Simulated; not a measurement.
# TeMoS (2H monolayer): band gap by G0W0 on LDA

How far does one-shot GW move the LDA gap of TeMoS (2H monolayer)?

Calculated with an electronic-structure code; LDA, then G0W0 on it, plane waves, PAW.

### Step 1. The structure

The cell holds 3 atoms: 1 Mo, 1 S and 1 Te. Cell: a = 3.293 Å, b = 3.293 Å, c = 29.900 Å, α = 90.0°, β = 90.0°, γ = 120.0°. Vacuum lies along c.

The structure was relaxed with LDA. The runs that relaxed it are not among those shown. Spin-orbit coupling is left out unless a step names it. The Coulomb interaction is cut off across the vacuum.

### Step 2. The LDA band structure

The cheap functional maps the bands first; the places of the edges decide which points the dearer methods must see.

This step: DFT, LDA, plane waves, PAW; PAW set soft_1.

File input.yaml:

```yaml
crystal:
  lattice:
    - [3.2925139257, 0.0, 0.0]
    - [-1.6462569628, 2.851400702, 0.0]
    - [0.0, 0.0, 29.9]
  atoms:
    - { symbol: Mo, position: [0.3333333333, 0.6666666667, 0.5071447089] }
    - { symbol: S, position: [0.6666666667, 0.3333333333, 0.5560503615] }
    - { symbol: Te, position: [0.6666666667, 0.3333333333, 0.4439496385] }
  periodic: [true, true, false]
kpoints:
  mp_grid: { grid: [6, 6, 1] }
  band_path:
    path:
      - [0, 0, 0]
      - [0.5, 0, 0]
      - [0.3333333333333, 0.3333333333333, 0]
      - [0, 0, 0]
    npoints: 10
hamiltonian:
  xc: lda
  pseudopotentials: { kind: paw, paw: { folder: soft_1 }, xc_functional: pbe }
scf:
  occupations: { method: fermi_dirac, width: 0.02 }
  n_extra_bands: 5
output:
  eigenvalues: true
  write_density: true
  write_potential: true
  elf: true
  volumetric_format: npy
```

Run with:

```console
> dft run input.yaml --threads 4 --pin off --max-ram 17510MiB --backend cpu --events-out ev --progress --plain --runs-dir out
```

Numbers of over 12 decimals in the logs are rounded to 6 here.

The log of the run:

```text
scf.n_extra_bands = 5 over 18 filled bands (N_el = 36.0): the run solves 23 bands
Engine: dft, aarch64-unknown-linux-gnu
Pseudopotentials: kind: paw
Pseudopotential: Mo, paw, valence charge 14, recommended cutoff 420 eV (normal), soft_1/Mo.paw
Pseudopotential: S, paw, valence charge 6, recommended cutoff 420 eV (normal), soft_1/S.paw
Pseudopotential: Te, paw, valence charge 16, recommended cutoff 420 eV (normal), soft_1/Te.paw
Functional definition: SPW92
  exchange = slater_x
  correlation = pw_c
Crystal: 3 atoms, lattice volume = 280.709 Å³
Basis set: ecut = 420 eV, 5583 PW (Γ)
Bands: 23, of which v1, the nominal top of the filled ones, is band 18 counted from 1 (17 counted from 0)
Symmetry: 6 space group operations
Space group: P3m1 (ITA 156), of the structure as read, at distance tolerance 6.5e-5 Å
k-points: 7 of 36 (time reversal used)
Non-local potential: Mo, projectors of the file, l = 0: 3, l = 1: 2, l = 2: 2, l = 3: 1
Non-local potential: S, projectors of the file, l = 0: 2, l = 1: 2, l = 2: 1
Non-local potential: Te, projectors of the file, l = 0: 2, l = 1: 2, l = 2: 2, l = 3: 1
PAW form: soft (Blöchl's): semilocal exchange-correlation on the pseudo side does not see the compensation charge
PAW frozen core: Mo, regenerated for the run's functional, and the local potential with it (the file was generated under x = pbe(κ = 0.804, μ = 0.219515), c = pbe(β = 0.066725))
PAW frozen core: S, regenerated for the run's functional, and the local potential with it (the file was generated under x = pbe(κ = 0.804, μ = 0.219515), c = pbe(β = 0.066725))
PAW frozen core: Te, regenerated for the run's functional, and the local potential with it (the file was generated under x = pbe(κ = 0.804, μ = 0.219515), c = pbe(β = 0.066725))
PAW one-centre angular grid: Mo, 590 points (default); XC on 64 Gauss nodes
PAW one-centre angular grid: S, 110 points (default); XC on 64 Gauss nodes
PAW one-centre angular grid: Te, 590 points (default); XC on 64 Gauss nodes
Initial density: superposition of atomic densities (neutral atoms: chi_scale 0, normalization atom)
Initial wavefunctions: pseudopotential atomic-orbital guess
Functional: x = slater, c = lda
SCF iter   1: F=—  HF=-12542.453595 eV  |F-HF|=—  |Δ(HF+E_count)|=         —  Δρ=3.14e-2  dr2=4.95e0  ethr=3.10e-3  ⟨swp⟩=18.3  Hψ=1571  notcnv=0
preconditioner: auto → Resta (q_TF=auto, 1.937 Å⁻¹)  ε∞=2.1  [insulator: Δε(μ)=1.615 eV  Ē_g=8.802 eV  σ=0.020 eV  W_gap=1.00  n_scr=18 (ndim 8)  ℏωp=9.4 eV  f_vac=0.748  D(μ)=0.00/eV (n_scr^D=0)  ε∞_Penn≈2.1  vacuum switching on, ρ_ref=5.6e-3 e/Å³]
SCF iter   2: F=—  HF=-12541.999223 eV  |F-HF|=—  |Δ(HF+E_count)|=   4.54e-1  Δρ=2.14e-2  dr2=6.93e0  ethr=3.10e-3  ⟨swp⟩=4.7  Hψ=489  notcnv=0  defer=7
SCF iter   3: F=—  HF=-12541.375023 eV  |F-HF|=—  |Δ(HF+E_count)|=   6.24e-1  Δρ=9.31e-3  dr2=8.36e-1  ethr=3.10e-3  ⟨swp⟩=5.3  Hψ=406  notcnv=0  defer=4
SCF iter   4: F=—  HF=-12541.314254 eV  |F-HF|=—  |Δ(HF+E_count)|=   6.08e-2  Δρ=7.21e-3  dr2=3.77e-1  ethr=2.32e-3  ⟨swp⟩=3.3  Hψ=267  notcnv=0  defer=5
SCF iter   5: F=—  HF=-12541.271874 eV  |F-HF|=—  |Δ(HF+E_count)|=   4.24e-2  Δρ=2.57e-3  dr2=1.38e-2  ethr=1.05e-3  ⟨swp⟩=2.1  Hψ=218  notcnv=0  defer=5
SCF iter   6: F=—  HF=-12541.276053 eV  |F-HF|=—  |Δ(HF+E_count)|=   4.18e-3  Δρ=1.27e-3  dr2=6.07e-3  ethr=3.84e-5  ⟨swp⟩=3.0  Hψ=388  notcnv=0  defer=7
SCF iter   7: F=—  HF=-12541.274835 eV  |F-HF|=—  |Δ(HF+E_count)|=   1.22e-3  Δρ=3.33e-4  dr2=4.52e-4  ethr=1.69e-5  ⟨swp⟩=3.1  Hψ=337  notcnv=0  defer=7
SCF iter   8: F=—  HF=-12541.274812 eV  |F-HF|=—  |Δ(HF+E_count)|=   2.31e-5  Δρ=2.36e-4  dr2=2.13e-4  ethr=1.26e-6  ⟨swp⟩=2.9  Hψ=303  notcnv=0  defer=7
SCF iter   9: F=—  HF=-12541.274766 eV  |F-HF|=—  |Δ(HF+E_count)|=   4.59e-5  Δρ=9.15e-5  dr2=3.74e-5  ethr=5.90e-7  ⟨swp⟩=3.0  Hψ=285  notcnv=0  defer=7
SCF iter  10: F=—  HF=-12541.274643 eV  |F-HF|=—  |Δ(HF+E_count)|=   1.23e-4  Δρ=1.15e-5  dr2=4.25e-7  ethr=1.04e-7  ⟨swp⟩=4.1  Hψ=370  notcnv=0  defer=7
SCF iter  11: F=-12541.274643 eV  HF=-12541.274643 eV  |F-HF|=1.58e-8  |Δ(HF+E_count)|=   3.44e-8  Δρ=2.78e-6  dr2=3.14e-8  ethr=2.78e-10  ⟨swp⟩=16.9  Hψ=797  notcnv=0
SCF 1 converged in 11 iterations: F = -12541.274643 eV  dr2 = 3.14e-8
  greatest PAW one-centre occupation: 0.999 electrons in one spin orbital (limit 2), on the Te atom at site 2 (counted from 0), in its partial waves of l = 2
NSCF: frozen V_eff on 31 k-points
WARN: The output density's exchange-correlation potential varies sharply where the density is thin. Do not read a vacuum level from v_tot or v_xc, or from such a field of the output density. On a cell that repeats whose density bears no net charge and no dipole along the vacuum's axis use v_es (v_loc + v_h of the components); under efield.dipole_correction with no amplitude use v_es + v_field, which holds any externa [...]
SCF converged after 11 iterations
Free energy (F): -12541.274643 eV
Harris-Foulkes:  -12541.274643 eV  (|F-HF|=1.58e-8)
Internal energy: -12541.274643 eV  (E = F + TS)
E sigma→0 (E₀):  -12541.274643 eV
Fermi energy:    -4.821463 eV
--- Per-component energies (eV) ---
  E_band       = -981.584637
  E_kinetic    = 705.311120
  E_local      = -76360.421616  (includes V_loc(G=0)·N_el)
  E_nonlocal   = 261.901173
  E_hartree    = 37695.791397
  E_xc         = -386.471734
  E_vxc        = -406.276819  (∫ρ·V_xc dr)
  E_paw        = -8196.779597  (= ΣΔE_a)
  E_vpaw       = -573.675139  (= ΣTr[D̂ρ^β])
  E_aug_tail   = 0.000116  (compensation charges beyond the density's cutoff)
  E_ewald      = 33738.089843
  E_core_change = 1.304655  (= ΣΔE_core)
  E_smearing   = -0.000000  (= −TS)
  E_closure    = 0.000000  (closes the sum)
  Σ components = -12541.274643   (vs F -12541.274643, Δ=0.00e0)
--- Band table (eV; the first three rows and the last of 7) ---
  k-point 0: bands = [... 14 lower, -8.0668, -6.3714, -6.3714, -5.4144, -2.6782 (-2.6782°), -2.6782 (-2.6782°), -1.5150, -1.5150, ... 1 higher]
  k-point 1: bands = [... 14 lower, -8.0065, -6.8915, -6.5954, -5.6182, -3.3912, -2.8687, -2.7036, -1.7929, ... 1 higher]
  k-point 2: bands = [... 14 lower, -8.2889, -7.4460, -6.3550, -6.2495, -3.9777, -3.4301, -2.2774, -1.4932, ... 1 higher]
  k-point 6: bands = [... 14 lower, -8.8498, -8.6263, -7.4984, -5.7700, -4.1915, -3.2022, -2.3560, -0.9400, ... 1 higher]
  ° read free of the cell's end (the report's vacuum.weakly_bound_levels)
```

The job ended after 3.3 s (4 threads of Arm Neoverse V2, shared host; peak memory 0.51 GiB; 12 s of CPU time).

This step gave:

| Property | Result |
| --- | --- |
| filled bands | 18 |
| gap | 1.191 eV |
| valence top at | k = (0.050, 0.000, 0.000) |
| conduction bottom at | k = (0.200, 0.200, 0.000) |
| least direct gap | 1.579 eV |
| cell height | 29.9 Å |
| thickness between outer atoms | 3.352 Å |
| ionisation potential (top face) | 6.135 eV |
| electron affinity (top face) | 4.944 eV |

The gap is indirect, with the least direct gap 0.39 eV higher.

The electronic bands at the labelled points (eV, zero at the top of the highest nominally filled band):

```csv
point,band 15,band 16,band 17,band 18,band 19,band 20,band 21,band 22
Γ,-2.65,-0.96,-0.96,0.00,2.74,2.74,3.90,3.90
halfway,-2.69,-1.84,-1.11,-0.64,1.44,2.32,2.76,3.77
M,-3.10,-2.07,-0.76,-0.50,1.80,1.88,3.31,4.00
halfway,-3.25,-2.41,-1.99,-0.37,1.54,2.30,2.96,3.73
K,-3.44,-3.21,-2.08,-0.36,1.22,2.21,3.06,4.47
halfway,-3.11,-1.78,-1.58,-0.43,1.23,2.03,2.54,3.74
Γ,-2.65,-0.96,-0.96,0.00,2.74,2.74,3.90,3.90
```

Valence density in the ca plane at fractional y = 0.333, with atoms of S and Te within 0.2 Å of it. It is the smooth field of the valence electrons, not physical close to the nuclei.

Ten steps, logarithmic in the rise over the least value, from '0' (0 e/Å³) to '9' (15 e/Å³), each cell a mean:
```
00000000000000001234432222234332100000000000
00000000000000012368853222344443100000000000
00000000000000012489973212343343200000000000
00000000000000012479963222344443100000000000
00000000000000001356643222344432100000000000
00000000000000001223332222233321000000000000
00000000000000000112222233222110000000000000
00000000000000000111122233221100000000000000
00000000000000000122222233222211000000000000
```
Columns run along c (16.0 Å, from fractional 0.21 to 0.74 of the cell), rows up along a (3.3 Å). Atoms in or near the plane, at fractional coordinates: S at (0.56, 0.67), Te at (0.44, 0.67).

Electrostatic potential energy in the ca plane at fractional y = 0.333, with atoms of S and Te within 0.2 Å of it. With pseudopotentials it is smooth inside the atoms' cores, unlike the true potential.

Values in eV, 5 rows by 16 columns, each cell a mean:
```
 -1  -1  -1  -1  -1  -2 -22 -30  -9  -9 -28  -8   0   1   1   1
 -1  -1  -1  -1  -1  -3 -23 -13 -13 -13 -40 -17   0   1   1   1
 -1  -1  -1  -1  -1  -2 -22 -30  -9  -9 -30  -8   0   1   1   1
 -1  -1  -1  -1  -1  -1  -6  -9 -11 -14  -5  -1   1   1   1   1
 -1  -1  -1  -1  -1  -1  -5  -8 -11 -14  -4  -1   1   1   1   1
```
Columns run along c (16.0 Å, from fractional 0.21 to 0.74 of the cell; values clipped at the 3rd and 97th percentile), rows up along a (3.3 Å). Atoms in or near the plane, at fractional coordinates: S at (0.56, 0.67), Te at (0.44, 0.67).

### Step 3. One-shot GW

Now the one-shot GW correction: screening in the RPA, then the self-energy of the levels asked for. This step takes PAW set soft_1 files.

This step: G0W0 on LDA, plane waves, PAW; PAW set soft_1.

input.yaml, the sections that differ from step 2:

```yaml
kpoints:
  mp_grid: { grid: [6, 6, 1] }
scf:
  occupations: { method: fixed }
  convergence: { dr2_threshold: 1.0e-10 }
gw:
  n_empty_bands: 414
  ecut_chi: 75.0
  qp_bands: [v2, c2]
  qp_kpoints: band_edges
  screening: { model: contour_deformation }
# crystal, hamiltonian: as in step 2
# output: removed
```

The log of the run:

```text
[...]
Crystal: 3 atoms, lattice volume = 280.709 Å³
Basis set: ecut = 420 eV, 5583 PW (Γ)
Bands: 22, of which v1, the nominal top of the filled ones, is band 18 counted from 1 (17 counted from 0)
Symmetry: 6 space group operations
[...]
k-points: 7 of 36 (time reversal used)
[...]
SCF iter   1: F=—  HF=-12542.450780 eV  |F-HF|=—  |Δ(HF+E_count)|=         —  Δρ=3.14e-2  dr2=4.94e0  ethr=3.10e-3  ⟨swp⟩=7.4  Hψ=932  notcnv=0  defer=13
[...]
SCF iter  15: F=-12541.274643 eV  HF=-12541.274643 eV  |F-HF|=6.55e-11  |Δ(HF+E_count)|=  7.28e-11  Δρ=7.08e-8  dr2=1.91e-11  ethr=1.00e-12  ⟨swp⟩=10.9  Hψ=996  notcnv=0
SCF 1 converged in 15 iterations: F = -12541.274643 eV  dr2 = 1.91e-11
[...]
NSCF: frozen V_eff on 7 k-points
G₀W₀ screening: q 1/7
[... further progress lines ...]
SCF converged after 15 iterations
Free energy (F): -12541.274643 eV
[...]
Internal energy: -12541.274643 eV  (E = F + TS)
E sigma→0 (E₀):  -12541.274643 eV
Fermi energy:    -5.414084 eV
[...]
--- Band table (eV; the first three rows and the last of 7) ---
  k-point 0: bands = [... 14 lower, -8.0665, -6.3711, -6.3711, -5.4141, -2.6779, -2.6779, -1.5147, -1.5147]
  k-point 1: bands = [... 14 lower, -8.0061, -6.8912, -6.5951, -5.6178, -3.3909, -2.8684, -2.7032, -1.7926]
  k-point 2: bands = [... 14 lower, -8.2885, -7.4456, -6.3547, -6.2492, -3.9774, -3.4298, -2.2771, -1.4928]
  k-point 6: bands = [... 14 lower, -8.8494, -8.6260, -7.4980, -5.7697, -4.1912, -3.2019, -2.3557, -0.9397]
--- G₀W₀: contour deformation, 7 samples at zero and on the imaginary axis and 1 off it, 36 q-points, 414 empty bands' worth ---
  eigenvalues of the whole cell's RPA ε∞ on this k-mesh (on a slab, of 1 + 4πα/V) = 1.1843, 4.8082, 4.8082; static W/v taken at q = 0 is 0.419021
  gw.qp_kpoints: band_edges: 7 of 7 stored k-points solved, in 1 pass; an edge of the gap read off the rows below is read off those points alone
    ik  band        ε_KS         Σx   Σc(E_QP)       V_xc       Z   E_QP_lin       E_QP  E_QP is
     0    17     -6.3711   -20.0643     0.9155   -19.4243  0.7073    -6.0977    -6.0956  root
     0    18     -5.4141   -17.8938     0.8134   -17.1609  0.7080    -5.3337    -5.3335  root
     0    19     -2.6779   -13.7851    -4.0623   -18.5865  0.6977    -1.9145    -1.9388  root
     0    20     -2.6779   -13.7851    -4.0623   -18.5865  0.6977    -1.9145    -1.9388  root
     1    17     -6.5951   -19.6865     1.0647   -18.8528  0.7034    -6.3659    -6.3640  root
     1    18     -5.6178   -18.4687     1.0624   -17.4818  0.7059    -5.5425    -5.5423  root
     1    19     -3.3909   -12.8640    -3.7609   -17.3550  0.7221    -2.6366    -2.6607  root
     1    20     -2.8684   -13.4296    -4.1969   -18.4071  0.7048    -2.0633    -2.0878  root
     2    17     -6.3547   -18.3620     1.3475   -17.0777  0.6954    -6.2915    -6.2913  root
     2    18     -6.2492   -18.7663     1.0932   -17.7788  0.7171    -6.1438    -6.1435  root
     2    19     -3.9774   -13.6032    -3.8337   -18.2044  0.7144    -3.1863    -3.2098  root
     2    20     -3.4298   -14.8680    -3.9311   -19.5967  0.7037    -2.6033    -2.6321  root
     3    17     -6.1781   -17.7577     1.2100   -16.5504  0.7066    -6.1755    -6.1755  root
     3    18     -5.9109   -17.7201     1.1200   -16.5877  0.7302    -5.9233    -5.9233  root
     3    19     -3.6096   -16.3363    -4.2572   -21.5101  0.6942    -2.6531    -2.6930  root
     3    20     -3.5290   -14.0710    -4.2897   -19.1363  0.6983    -2.7196    -2.7534  root
     4    17     -6.9938   -17.9303     1.5320   -16.3487  0.7101    -7.0435    -7.0433  root
     4    18     -5.8481   -18.8211     1.1449   -17.7736  0.7086    -5.7509    -5.7506  root
     4    19     -4.1848   -13.4930    -3.5176   -17.7658  0.7226    -3.4098    -3.4296  root
     4    20     -3.3824   -14.2846    -4.1301   -19.2084  0.7039    -2.5579    -2.5886  root
     5    17     -7.2692   -18.3000     2.0507   -16.1334  0.6993    -7.3856    -7.3851  root
     5    18     -5.8975   -18.4220     0.7754   -17.8047  0.7096    -5.7401    -5.7394  root
     5    19     -3.9134   -14.2806    -3.8051   -18.8583  0.7086    -3.1164    -3.1408  root
     5    20     -3.2902   -15.6478    -4.4414   -20.9536  0.6897    -2.3851    -2.4258  root
     6    17     -7.4980   -19.0781     2.2023   -16.8125  0.6924    -7.5616    -7.5614  root
     6    18     -5.7697   -18.3761     0.3702   -18.2429  0.7100    -5.5339    -5.5326  root
     6    19     -4.1912   -15.5984    -3.8272   -20.2770  0.7022    -3.3115    -3.3398  root
     6    20     -3.2019   -13.3605    -4.0162   -18.1537  0.7125    -2.3980    -2.4249  root
```

Run time: 2.6 min. Hardware: 4 threads; peak memory 3.7 GiB.

This step gave:

| Quantity | Value |
| --- | --- |
| bands summed | 432 |
| plane waves in the screening matrix | 421 |
| q-points in the mesh | 36 |
| G0W0 gap on the mesh | 1.904 eV |
| k of the valence top | 0, 0, 0 |
| k of the conduction bottom | 0.1667, 0.1667, 0 |
| starting gap on the mesh | 1.223 eV |
| Z at the valence top | 0.7080 |
| Z at the conduction bottom | 0.7226 |
| least direct G0W0 gap on the computed points | 2.193 eV |

The gap on the mesh goes from 1.22 eV to 1.90 eV, a correction of +0.68 eV. Between the two edge states, bare exchange in place of the xc potential would open the gap by 5.01 eV, and correlation takes back 4.33 eV. The start differs from the 1.19 eV found before because this mesh misses an edge.

[end of part 1 of 2]

[Paths, hosts, dates, memory and timing lines, banners, echoed tables and standing remarks are left out of the program output.]

[Logs are printed without paths, hosts, clocks, repeated set-up lines and the standing remarks that a program may print on its own settings, such as how far it seeks lower states.]

[Runs of the session that timed out or met a known fault of the program may be left out.]

[Cells called generated may have been cut or substituted from an entry of the Crystallography Open Database or the Materials Project.]

[Hosts, paths, dates, database ids (printed as entryN), source tags and the programs' standing remarks are cut or masked in the printed files.]
